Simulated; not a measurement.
# Sr on Fe(100): change of the work function

Wanted: Δφ(θ) for Sr/Fe(100), starting from the hollow site.

Program: an electronic-structure code. Level of theory: plane-wave DFT, PBEsol, built-in PAW, in the first sound run; inputs show where later runs differ. Results are calculated unless marked as measured.

## (1) Starting point

The cell holds 5 atoms: 5 Fe. Its edges and angles: a = 2.870 Å, b = 2.870 Å, c = 23.740 Å, α = 90.0°, β = 90.0°, γ = 90.0°. Vacuum lies along c.

## (2) The clean slab

The bare slab comes first, as the zero from which every change is counted. The two lowest layers are held at bulk places and the upper ones relax. The dipole correction removes the false field that a one-sided slab makes across the periodic vacuum, so each face gets a flat vacuum level of its own.

input.yaml

```yaml
crystal:
  lattice:
    - [2.87, 0.0, 0.0]
    - [0.0, 2.87, 0.0]
    - [0.0, 0.0, 23.74]
  atoms:
    - { symbol: Fe, position: [0.0, 0.0, 0.3791069924], spin: 2.5 }
    - { symbol: Fe, position: [0.5, 0.5, 0.4395534962], spin: 2.5 }
    - { symbol: Fe, position: [0.0, 0.0, 0.5], spin: 2.5 }
    - { symbol: Fe, position: [0.5, 0.5, 0.5604465038], spin: 2.5 }
    - { symbol: Fe, position: [0.0, 0.0, 0.6208930076], spin: 2.5 }
magnetization:
  spin_polarized: true
kpoints:
  mp_grid: { grid: [10, 10, 1] }
hamiltonian:
  xc: pbesol
scf:
  occupations: { method: fermi_dirac, width: 0.1 }
  convergence: { dr2_threshold: 1.0e-08 }
efield:
  axis: 3
  dipole_correction: true
  ramp_position: 0.97
  ramp_width: 0.06
relax:
  f_tol: 0.02
  max_steps: 60
  constraints: [{ sites: [0, 1] }]
output:
  write_potential: true
  write_density: true
  volumetric_format: npy
```

Command:

```sh
dft run input.yaml --threads 4 --pin off --max-ram 12288MiB --backend cpu --events-out ev --progress --plain --runs-dir out
```

Numbers of over 12 decimals in the logs are rounded to 6 here.

The program printed:

```text
Engine: dft, aarch64-unknown-linux-gnu
Pseudopotentials: kind: paw
Pseudopotential: Fe, paw, valence charge 16, recommended cutoff 420 eV (normal), Fe.paw
Functional definition: PBEsol
  exchange = pbesol_x
  correlation = pbesol_c
Crystal: 5 atoms, lattice volume = 195.544 Å³
Basis set: ecut = 420 eV, 3827 PW (Γ), exchange–correlation on 40×40×320 points (8 copies of the dense FFT grid, shifted against one another)
Bands: 56, of which v1, the nominal top of the filled ones, is band 40 counted from 1 (39 counted from 0)
Symmetry: 8 space group operations
k-points: 21 of 100
Non-local potential: Fe, projectors of the file, l = 0: 3, l = 1: 2, l = 2: 3, l = 3: 1
PAW form: soft (Blöchl's): semilocal exchange-correlation on the pseudo side does not see the compensation charge
PAW frozen core: Fe, regenerated for the run's functional, and the local potential with it (the file was generated under x = pbe(κ = 0.804, μ = 0.219515), c = pbe(β = 0.066725))
PAW one-centre angular grid: Fe, 590 points (default); XC on 64 Gauss nodes
Initial density: superposition of atomic densities (neutral atoms: chi_scale 0, normalization atom)
Starting moments: Σ|m| = 12.5 μB on 5 of 5 sites
Initial wavefunctions: pseudopotential atomic-orbital guess
Functional: x = pbesol(κ = 0.804, μ = 0.123457), c = pbesol(β = 0.046)
SCF iter   1: F=—  HF=-22240.816038 eV  |F-HF|=—  |Δ(HF+E_count)|=         —  Δρ=4.57e-2 (↑1.90e-2 ↓4.57e-2)  dr2=1.43e1  dr2_m=1.04e0  M=12.560 μB ∫|m|=12.676 μB  β_m=1.00  ethr=3.10e-3  p=0.000 e·Å  D=1.02e-13 V/Å  ΔV_dip=-0.00 eV  dr2_dipole=3.63e-8  V_vac-E_F(+/−)=7.40/7.40 eV  ⟨swp⟩=10.8  Hψ=12325  notcnv=0  defer=22
Mixer restart at iter 1: flushing history
efield: sawtooth ramp at fractional position 0.9700 (set: `efield.ramp_position`, or a place that a band, a saddle search or an elastic batch's reference lends), width 0.0600; the density the first Hamiltonian is built on has a dipole p = 0.000 e·Å; the dipole correction subtracts the counter field D = 1.02e-13 V/Å, which shifts the + side's vacuum level by -0.00 eV against the − side's; the planar-averaged density in the ramp window peaks in size at 5.2e-7 e/Å³
preconditioner: auto → LDOS  [metal: Δε(μ)=0.013 eV  Ē_g=6.391 eV  σ=0.100 eV  W_gap=0.03  n_scr=44 (ndim 8)  ℏωp=16.8 eV  f_vac=0.612  D(μ)=7.13/eV (n_scr^D=62)]
spin=Collinear: LDOS preconditioning applied to the charge; magnetization (m = ρ↑ − ρ↓) channel mixes plain (no charge-response kernel on spin).
SCF iter   2: F=—  HF=-22238.453539 eV  |F-HF|=—  |Δ(HF+E_count)|=    2.36e0  Δρ=1.39e-2 (↑1.39e-2 ↓1.16e-2)  dr2=2.46e0  dr2_m=1.58e-1  M=12.877 μB ∫|m|=13.190 μB  β_m=0.35  ethr=3.10e-3  p=0.000 e·Å  D=9.47e-6 V/Å  ΔV_dip=-0.00 eV  dr2_dipole=1.90e-8  V_vac-E_F(+/−)=5.83/5.83 eV  ⟨swp⟩=3.3  Hψ=4745  notcnv=0  defer=114
density mixer auto → msr1: a metal under ldos (density of states about μ 2.85 of a free-electron gas's, 44 screened modes)
SCF iter   3: F=—  HF=-22239.779242 eV  |F-HF|=—  |Δ(HF+E_count)|=    1.33e0  Δρ=7.29e-3 (↑7.29e-3 ↓5.17e-3)  dr2=2.57e-1  dr2_m=3.76e-2  M=12.944 μB ∫|m|=13.342 μB  β_m=0.46  ethr=3.08e-3  p=-0.000 e·Å  D=-1.14e-7 V/Å  ΔV_dip=0.00 eV  dr2_dipole=2.58e-9  V_vac-E_F(+/−)=4.74/4.74 eV  ⟨swp⟩=2.6  Hψ=3220  notcnv=0  defer=101
SCF iter   4: F=—  HF=-22240.834300 eV  |F-HF|=—  |Δ(HF+E_count)|=         —  Δρ=7.19e-3 (↑7.19e-3 ↓6.46e-3)  dr2=3.36e-2  dr2_m=7.41e-2  M=13.322 μB ∫|m|=13.778 μB  β_m=0.46  ethr=3.21e-4  p=-0.000 e·Å  D=-6.31e-6 V/Å  ΔV_dip=0.00 eV  dr2_dipole=4.10e-9  V_vac-E_F(+/−)=4.06/4.06 eV  ⟨swp⟩=3.5  Hψ=4300  notcnv=0  defer=102
SCF iter   5: F=—  HF=-22241.007926 eV  |F-HF|=—  |Δ(HF+E_count)|=   1.74e-1  Δρ=3.50e-3 (↑3.50e-3 ↓2.85e-3)  dr2=1.31e-2  dr2_m=1.58e-2  M=13.308 μB ∫|m|=13.782 μB  β_m=0.64  ethr=4.20e-5  p=-0.000 e·Å  D=-4.91e-6 V/Å  ΔV_dip=0.00 eV  dr2_dipole=7.86e-10  V_vac-E_F(+/−)=3.88/3.88 eV  ⟨swp⟩=2.8  Hψ=5065  notcnv=0  defer=109
SCF iter   6: F=—  HF=-22241.040308 eV  |F-HF|=—  |Δ(HF+E_count)|=   3.24e-2  Δρ=1.90e-3 (↑1.90e-3 ↓1.45e-3)  dr2=5.33e-3  dr2_m=3.79e-3  M=13.351 μB ∫|m|=13.828 μB  β_m=0.71  ethr=1.64e-5  p=-0.000 e·Å  D=-2.77e-6 V/Å  ΔV_dip=0.00 eV  dr2_dipole=3.52e-10  V_vac-E_F(+/−)=3.92/3.92 eV  ⟨swp⟩=2.3  Hψ=4101  notcnv=0  defer=111
SCF iter   7: F=—  HF=-22241.041175 eV  |F-HF|=—  |Δ(HF+E_count)|=   8.67e-4  Δρ=5.43e-4 (↑5.43e-4 ↓3.70e-4)  dr2=4.61e-4  dr2_m=2.28e-4  M=13.339 μB ∫|m|=13.819 μB  β_m=0.75  ethr=6.66e-6  p=-0.000 e·Å  D=-1.06e-6 V/Å  ΔV_dip=0.00 eV  dr2_dipole=1.07e-11  V_vac-E_F(+/−)=3.91/3.91 eV  ⟨swp⟩=2.0  Hψ=3891  notcnv=0  defer=111
SCF iter   8: F=—  HF=-22241.041465 eV  |F-HF|=—  |Δ(HF+E_count)|=   2.90e-4  Δρ=2.62e-4 (↑2.62e-4 ↓2.15e-4)  dr2=2.01e-4  dr2_m=4.00e-5  M=13.341 μB ∫|m|=13.823 μB  β_m=0.73  ethr=5.77e-7  p=-0.000 e·Å  D=-5.88e-7 V/Å  ΔV_dip=0.00 eV  dr2_dipole=4.51e-12  V_vac-E_F(+/−)=3.91/3.91 eV  ⟨swp⟩=3.7  Hψ=5136  notcnv=0  defer=111
SCF iter   9: F=—  HF=-22241.041477 eV  |F-HF|=—  |Δ(HF+E_count)|=   1.25e-5  Δρ=9.49e-5 (↑9.11e-5 ↓9.49e-5)  dr2=2.96e-5  dr2_m=8.27e-6  M=13.343 μB ∫|m|=13.826 μB  β_m=0.82  ethr=2.51e-7  p=-0.000 e·Å  D=-1.59e-7 V/Å  ΔV_dip=0.00 eV  dr2_dipole=7.50e-12  V_vac-E_F(+/−)=3.91/3.91 eV  ⟨swp⟩=2.0  Hψ=3881  notcnv=0  defer=111
SCF iter  10: F=—  HF=-22241.041485 eV  |F-HF|=—  |Δ(HF+E_count)|=   7.56e-6  Δρ=4.98e-5 (↑4.98e-5 ↓1.71e-5)  dr2=7.40e-6  dr2_m=7.78e-7  M=13.344 μB ∫|m|=13.826 μB  β_m=0.76  ethr=3.71e-8  p=-0.000 e·Å  D=-5.42e-8 V/Å  ΔV_dip=0.00 eV  dr2_dipole=3.67e-11  V_vac-E_F(+/−)=3.92/3.92 eV  ⟨swp⟩=2.1  Hψ=3873  notcnv=0  defer=111
SCF iter  11: F=—  HF=-22241.041484 eV  |F-HF|=—  |Δ(HF+E_count)|=   9.14e-7  Δρ=3.41e-5 (↑3.41e-5 ↓1.60e-5)  dr2=2.57e-6  dr2_m=4.58e-7  M=13.344 μB ∫|m|=13.826 μB  β_m=0.70  ethr=9.25e-9  p=0.000 e·Å  D=6.32e-8 V/Å  ΔV_dip=-0.00 eV  dr2_dipole=8.99e-12  V_vac-E_F(+/−)=3.92/3.92 eV  ⟨swp⟩=2.6  Hψ=3979  notcnv=0  defer=111
SCF iter  12: F=—  HF=-22241.041483 eV  |F-HF|=—  |Δ(HF+E_count)|=   3.38e-7  Δρ=5.14e-6 (↑3.29e-6 ↓5.14e-6)  dr2=5.29e-8  dr2_m=2.05e-8  M=13.344 μB ∫|m|=13.827 μB  β_m=0.85  ethr=3.21e-9  p=0.000 e·Å  D=1.30e-8 V/Å  ΔV_dip=-0.00 eV  dr2_dipole=2.15e-13  V_vac-E_F(+/−)=3.92/3.92 eV  ⟨swp⟩=2.2  Hψ=3522  notcnv=0  defer=111
SCF iter  13: F=—  HF=-22241.041484 eV  |F-HF|=—  |Δ(HF+E_count)|=   9.37e-8  Δρ=1.27e-6 (↑1.27e-6 ↓1.17e-6)  dr2=1.36e-8  dr2_m=6.22e-10  M=13.344 μB ∫|m|=13.826 μB  β_m=0.85  ethr=6.62e-11  p=0.000 e·Å  D=5.05e-8 V/Å  ΔV_dip=-0.00 eV  dr2_dipole=1.93e-13  V_vac-E_F(+/−)=3.92/3.92 eV  ⟨swp⟩=3.0  Hψ=4236  notcnv=0  defer=111
[...]
spin=Collinear: LDOS preconditioning applied to the charge; magnetization (m = ρ↑ − ρ↓) channel mixes plain (no charge-response kernel on spin).
SCF iter   2: F=—  HF=-22241.146435 eV  |F-HF|=—  |Δ(HF+E_count)|=   2.50e-4  Δρ=2.63e-4 (↑2.63e-4 ↓2.58e-4)  dr2=1.25e-3  dr2_m=1.24e-5  M=12.938 μB ∫|m|=13.356 μB  β_m=0.32  ethr=4.01e-6  p=-0.004 e·Å  D=-3.49e-3 V/Å  ΔV_dip=0.08 eV  dr2_dipole=3.77e-4  V_vac-E_F(+/−)=4.01/3.93 eV  ⟨swp⟩=2.0  Hψ=3570  notcnv=0  defer=106
density mixer auto → msr1: a metal under ldos (density of states about μ 2.58 of a free-electron gas's, 44 screened modes)
SCF iter   3: F=—  HF=-22241.146414 eV  |F-HF|=—  |Δ(HF+E_count)|=   2.03e-5  Δρ=2.49e-4 (↑2.49e-4 ↓1.13e-4)  dr2=3.54e-4  dr2_m=3.19e-5  M=12.939 μB ∫|m|=13.358 μB  β_m=0.60  ethr=1.56e-6  p=-0.004 e·Å  D=-3.56e-3 V/Å  ΔV_dip=0.08 eV  dr2_dipole=8.63e-5  V_vac-E_F(+/−)=4.01/3.93 eV  ⟨swp⟩=1.1  Hψ=2358  notcnv=0  defer=106
SCF iter   4: F=—  HF=-22241.146507 eV  |F-HF|=—  |Δ(HF+E_count)|=   9.21e-5  Δρ=6.71e-5 (↑6.55e-5 ↓6.71e-5)  dr2=5.89e-5  dr2_m=2.68e-6  M=12.939 μB ∫|m|=13.358 μB  β_m=0.59  ethr=4.43e-7  p=-0.004 e·Å  D=-3.26e-3 V/Å  ΔV_dip=0.08 eV  dr2_dipole=3.02e-6  V_vac-E_F(+/−)=4.00/3.92 eV  ⟨swp⟩=2.0  Hψ=2954  notcnv=0  defer=106
SCF iter   5: F=—  HF=-22241.146523 eV  |F-HF|=—  |Δ(HF+E_count)|=   1.69e-5  Δρ=7.49e-5 (↑7.49e-5 ↓2.36e-5)  dr2=8.96e-6  dr2_m=3.42e-6  M=12.940 μB ∫|m|=13.359 μB  β_m=0.61  ethr=7.36e-8  p=-0.003 e·Å  D=-3.15e-3 V/Å  ΔV_dip=0.07 eV  dr2_dipole=5.14e-7  V_vac-E_F(+/−)=4.00/3.92 eV  ⟨swp⟩=2.5  Hψ=4046  notcnv=0  defer=106
SCF iter   6: F=—  HF=-22241.146527 eV  |F-HF|=—  |Δ(HF+E_count)|=   3.41e-6  Δρ=1.39e-5 (↑6.68e-6 ↓1.39e-5)  dr2=8.05e-7  dr2_m=1.35e-7  M=12.939 μB ∫|m|=13.359 μB  β_m=0.67  ethr=1.12e-8  p=-0.003 e·Å  D=-3.05e-3 V/Å  ΔV_dip=0.07 eV  dr2_dipole=3.55e-8  V_vac-E_F(+/−)=3.99/3.92 eV  ⟨swp⟩=2.2  Hψ=3265  notcnv=0  defer=106
SCF iter   7: F=—  HF=-22241.146529 eV  |F-HF|=—  |Δ(HF+E_count)|=   1.64e-6  Δρ=1.64e-5 (↑1.64e-5 ↓4.20e-6)  dr2=8.04e-7  dr2_m=1.53e-7  M=12.939 μB ∫|m|=13.359 μB  β_m=0.67  ethr=1.01e-9  p=-0.003 e·Å  D=-3.00e-3 V/Å  ΔV_dip=0.07 eV  dr2_dipole=8.09e-8  V_vac-E_F(+/−)=3.99/3.92 eV  ⟨swp⟩=2.9  Hψ=4317  notcnv=0  defer=106
SCF iter   8: F=—  HF=-22241.146529 eV  |F-HF|=—  |Δ(HF+E_count)|=   3.13e-7  Δρ=8.96e-6 (↑8.96e-6 ↓3.08e-6)  dr2=2.49e-7  dr2_m=4.92e-8  M=12.939 μB ∫|m|=13.359 μB  β_m=0.65  ethr=1.01e-9  p=-0.003 e·Å  D=-2.99e-3 V/Å  ΔV_dip=0.07 eV  dr2_dipole=1.37e-8  V_vac-E_F(+/−)=3.99/3.92 eV  ⟨swp⟩=2.1  Hψ=3069  notcnv=0  defer=106
SCF iter   9: F=—  HF=-22241.146529 eV  |F-HF|=—  |Δ(HF+E_count)|=   2.87e-8  Δρ=4.50e-6 (↑4.50e-6 ↓1.65e-6)  dr2=6.09e-8  dr2_m=1.01e-8  M=12.939 μB ∫|m|=13.359 μB  β_m=0.59  ethr=3.11e-10  p=-0.003 e·Å  D=-2.97e-3 V/Å  ΔV_dip=0.07 eV  dr2_dipole=5.43e-9  V_vac-E_F(+/−)=3.99/3.92 eV  ⟨swp⟩=2.2  Hψ=3185  notcnv=0  defer=106
SCF iter  10: F=—  HF=-22241.146529 eV  |F-HF|=—  |Δ(HF+E_count)|=   9.06e-9  Δρ=1.25e-6 (↑1.25e-6 ↓8.41e-7)  dr2=7.80e-9  dr2_m=1.29e-9  M=12.939 μB ∫|m|=13.359 μB  β_m=0.58  ethr=7.61e-11  p=-0.003 e·Å  D=-2.97e-3 V/Å  ΔV_dip=0.07 eV  dr2_dipole=1.68e-9  V_vac-E_F(+/−)=3.99/3.92 eV  ⟨swp⟩=2.7  Hψ=4036  notcnv=0  defer=106
SCF iter  11: F=—  HF=-22241.146529 eV  |F-HF|=—  |Δ(HF+E_count)|=   1.02e-8  Δρ=7.31e-7 (↑7.31e-7 ↓2.94e-7)  dr2=1.00e-9  dr2_m=4.23e-10  M=12.939 μB ∫|m|=13.359 μB  β_m=0.61  ethr=9.75e-12  p=-0.003 e·Å  D=-2.97e-3 V/Å  ΔV_dip=0.07 eV  dr2_dipole=2.16e-10  V_vac-E_F(+/−)=3.99/3.92 eV  ⟨swp⟩=3.0  Hψ=4154  notcnv=0  defer=106
SCF iter  12: F=-22241.146529 eV  HF=-22241.146529 eV  |F-HF|=7.58e-9  |Δ(HF+E_count)|=   1.22e-9  Δρ=9.39e-7 (↑1.57e-7 ↓9.39e-7)  dr2=6.59e-9  dr2_m=4.35e-10  M=12.939 μB ∫|m|=13.359 μB  ethr=1.26e-12  p=-0.003 e·Å  D=-2.97e-3 V/Å  ΔV_dip=0.07 eV  dr2_dipole=1.76e-9  V_vac-E_F(+/−)=3.99/3.92 eV  ⟨swp⟩=5.8  Hψ=13128  notcnv=0
SCF 4 converged in 12 iterations: F = -22241.146529 eV  dr2 = 6.59e-9
relax step   4: F+E_penalty+E_count = -22241.14652886 eV  Δ(F+E_penalty+E_count) = -6.143e-4 eV  max|allowed force component| = 4.093e-3 eV/Å  Δτ_max = 0.0183 Å  (12 SCF iters, accepted)
NSCF: frozen V_eff on 21 k-points
the band table was solved once a step of the walk had ended and its energy, with any forces and stress, was formed, with the checks that follow a solve (12877 applications of the Hamiltonian). They found nothing against the state; the energy, forces and stress were not computed again (output.eigenvalues in the input reference)
WARN: The output density's exchange-correlation potential varies sharply where the density is thin. Do not read a vacuum level from v_tot or v_xc, or from such a field of the output density. On a cell that repeats whose density bears no net charge and no dipole along the vacuum's axis use v_es (v_loc + v_h of the components); under efield.dipole_correction with no amplitude use v_es + v_field, which holds any externa [...]
SCF converged after 12 iterations
Magnetization: 12.9392 μB (46.4696 up, 33.5304 down)
Absolute magnetization: 13.3589 μB (∫|ρ↑−ρ↓|, with the PAW one-centre terms)
Spin contamination: 0.1856 ħ² per cell (⟨S²⟩ above its minimum at these occupations)
Per-site moments (μB) at R_I (Å): [(2.966636, 1.025266), (2.295783, 1.005737), (2.378024, 1.005737), (2.184021, 0.991297), (2.863644, 0.991297)]
Free energy (F): -22241.146529 eV
Harris-Foulkes:  -22241.146529 eV  (|F-HF|=7.58e-9)
Internal energy: -22240.951949 eV  (E = F + TS)
E sigma→0 (E₀):  -22241.049239 eV
Entropy (-TS):   -0.194580 eV (-38.916 meV/atom)
Fermi energy:    2.702446 eV
Dipole field:    D = -0.002913 V/Å  (p = -0.003148 e·Å, saw-weighted, corrected)
Work function:   Φ+ = 3.9882 eV   Φ− = 3.9190 eV
Levels:          The Fermi level and band energies are counted from a zero that moves with the ramp; work functions are not
--- Per-component energies (eV) ---
  E_band       = -2324.789214
  E_kinetic    = 1744.206892
  E_local      = -152589.702130  (includes V_loc(G=0)·N_el)
  E_nonlocal   = 1113.232010
  E_hartree    = 74828.466577
  E_xc         = -578.942371
  E_vxc        = -748.263488  (∫ρ·V_xc dr)
  E_paw        = -6683.240415  (= ΣΔE_a)
  E_vpaw       = -1501.173441  (= ΣTr[D̂ρ^β])
  E_aug_tail   = 0.004188  (compensation charges beyond the density's cutoff)
  E_efield     = 0.000005  (sawtooth field / dipole correction)
  E_vefield    = -0.022426  (∫n·V_field dr)
  E_ewald      = 59924.127286
  E_core_change = 0.896008  (= ΣΔE_core)
  E_smearing   = -0.194580  (= −TS)
  E_closure    = 0.000000  (closes the sum)
  Σ components = -22241.146529   (vs F -22241.146529, Δ=0.00e0)
--- Forces (eV/Å), atoms counted from 1 ---
  atom   1  Fe     0.00000000     0.00000000     0.77885418
  atom   2  Fe    -0.00000000     0.00000000    -0.77690136
  atom   3  Fe     0.00000000     0.00000000    -0.00409332
  atom   4  Fe     0.00000000     0.00000000     0.00272895
  atom   5  Fe    -0.00000000     0.00000000    -0.00063068
  max |Σ_I F_I| component: 4.22e-5 eV/Å
--- Band table (eV; the first three rows and the last of 42) ---
  k-point 0 ↑: bands = [... 36 lower, 0.6114, 0.6983, 0.8457, 1.1192, 1.2821, 1.2821, 1.4288, 1.8258, ... 12 higher]
  k-point 1 ↑: bands = [... 36 lower, 0.7955, 0.8199, 0.8477, 1.0400, 1.2766, 1.4523, 1.5768, 1.8006, ... 12 higher]
  k-point 2 ↑: bands = [... 36 lower, 0.9141, 0.9793, 1.0502, 1.2727, 1.3726, 1.4622, 1.7698, 1.8043, ... 12 higher]
  k-point 20 ↓: bands = [... 36 lower, 4.0179, 4.1374, 4.4268, 4.4342, 4.4768, 4.5121, 4.5214, 4.5231, ... 12 higher]
--- Relaxed structure (4 steps of the walk, 4 accepted, 0 SCFs on fresh bases) ---
  F+E_penalty+E_count = -22241.14652886 eV   max|allowed force component| = 4.093e-3 eV/Å
  atoms:
    - { symbol: Fe, position: [0.0, 0.0, 0.3791069924] }
    - { symbol: Fe, position: [0.5, 0.5, 0.4395534962] }
    - { symbol: Fe, position: [0, 0.0, 0.496476] }
    - { symbol: Fe, position: [0.5, 0.5, 0.555185] }
    - { symbol: Fe, position: [0, 0.0, 0.609402] }
```

Wall time 70 s (4 threads of Arm Neoverse V1, shared host); peak memory 0.73 GiB.

Step by step:

| step | energy less that of the first step (eV) | largest force component (eV/Å) |
| --- | --- | --- |
| 1 | 0.0000 | 0.8578 |
| 2 | -0.0810 | 0.4581 |
| 3 | -0.1044 | 0.0687 |
| 4 | -0.1050 | 0.0041 |

The run keeps the 8 symmetry operations that it works with, so distortions that break them were not tested.

The atoms that moved most (Å):

| atom | dx | dy | dz | length |
| --- | --- | --- | --- | --- |
| Fe5 | 0.000 | 0.000 | -0.273 | 0.273 |
| Fe4 | 0.000 | 0.000 | -0.125 | 0.125 |
| Fe3 | 0.000 | 0.000 | -0.084 | 0.084 |

This step gave:

- energy at zero smearing: -22241.0492 eV
- total moment: 12.94 μB
- site moments: 2.967, 2.296, 2.378, 2.184, 2.864 μB
- work function, upper face: 3.988 eV
- work function, lower face: 3.919 eV
- dipole along the normal: -0.003148 e·Å
- step between the vacuum levels: 0.06918 eV

Running mean over 1.435 Å of the planar mean; the ramp of the sawtooth is left out. Table of electron's electrostatic potential energy less the Fermi level by z:

z (Å), electron's electrostatic potential energy less the Fermi level (eV) and a bar from the least value:
```
        3        3.9 ##############################
        4        3.9 ##############################
        5        3.9 ##############################
        6        3.9 ##############################
        7        3.5 #############################
        8       -0.8 ####################
        9       -9.0 ####
       10       -9.6 ###
       11      -10.3 #
       12       -9.9 ##
       13      -10.1 ##
       14      -10.9 
       15       -5.5 ###########
       16        2.7 ###########################
       17        3.9 ##############################
       18        4.0 ##############################
       19        4.0 ##############################
       20        4.0 ##############################
```

Site moment by atom:

```csv
atom,site moment (μB)
Fe1,2.97
Fe2,2.30
Fe3,2.38
Fe4,2.18
Fe5,2.86
```

The relaxation took 4 steps and lowered the energy by 0.11 eV; the largest force on the free atoms ends at 0.0041 eV/Å.

The work function of the upper face is 3.99 eV.

[end of part 1 of 5]

[Logs are printed without paths, hosts, clocks, repeated set-up lines and the standing remarks that a program may print on its own settings, such as how far it seeks lower states.]

[Hosts, paths, dates, database ids (printed as entryN), source tags and the programs' standing remarks are cut or masked in the printed files.]

[Maps of the electrostatic potential energy from the program leave out the sawtooth potential of an applied field or a dipole correction, so their vacuum need not be flat; planar profiles and work functions include it.]
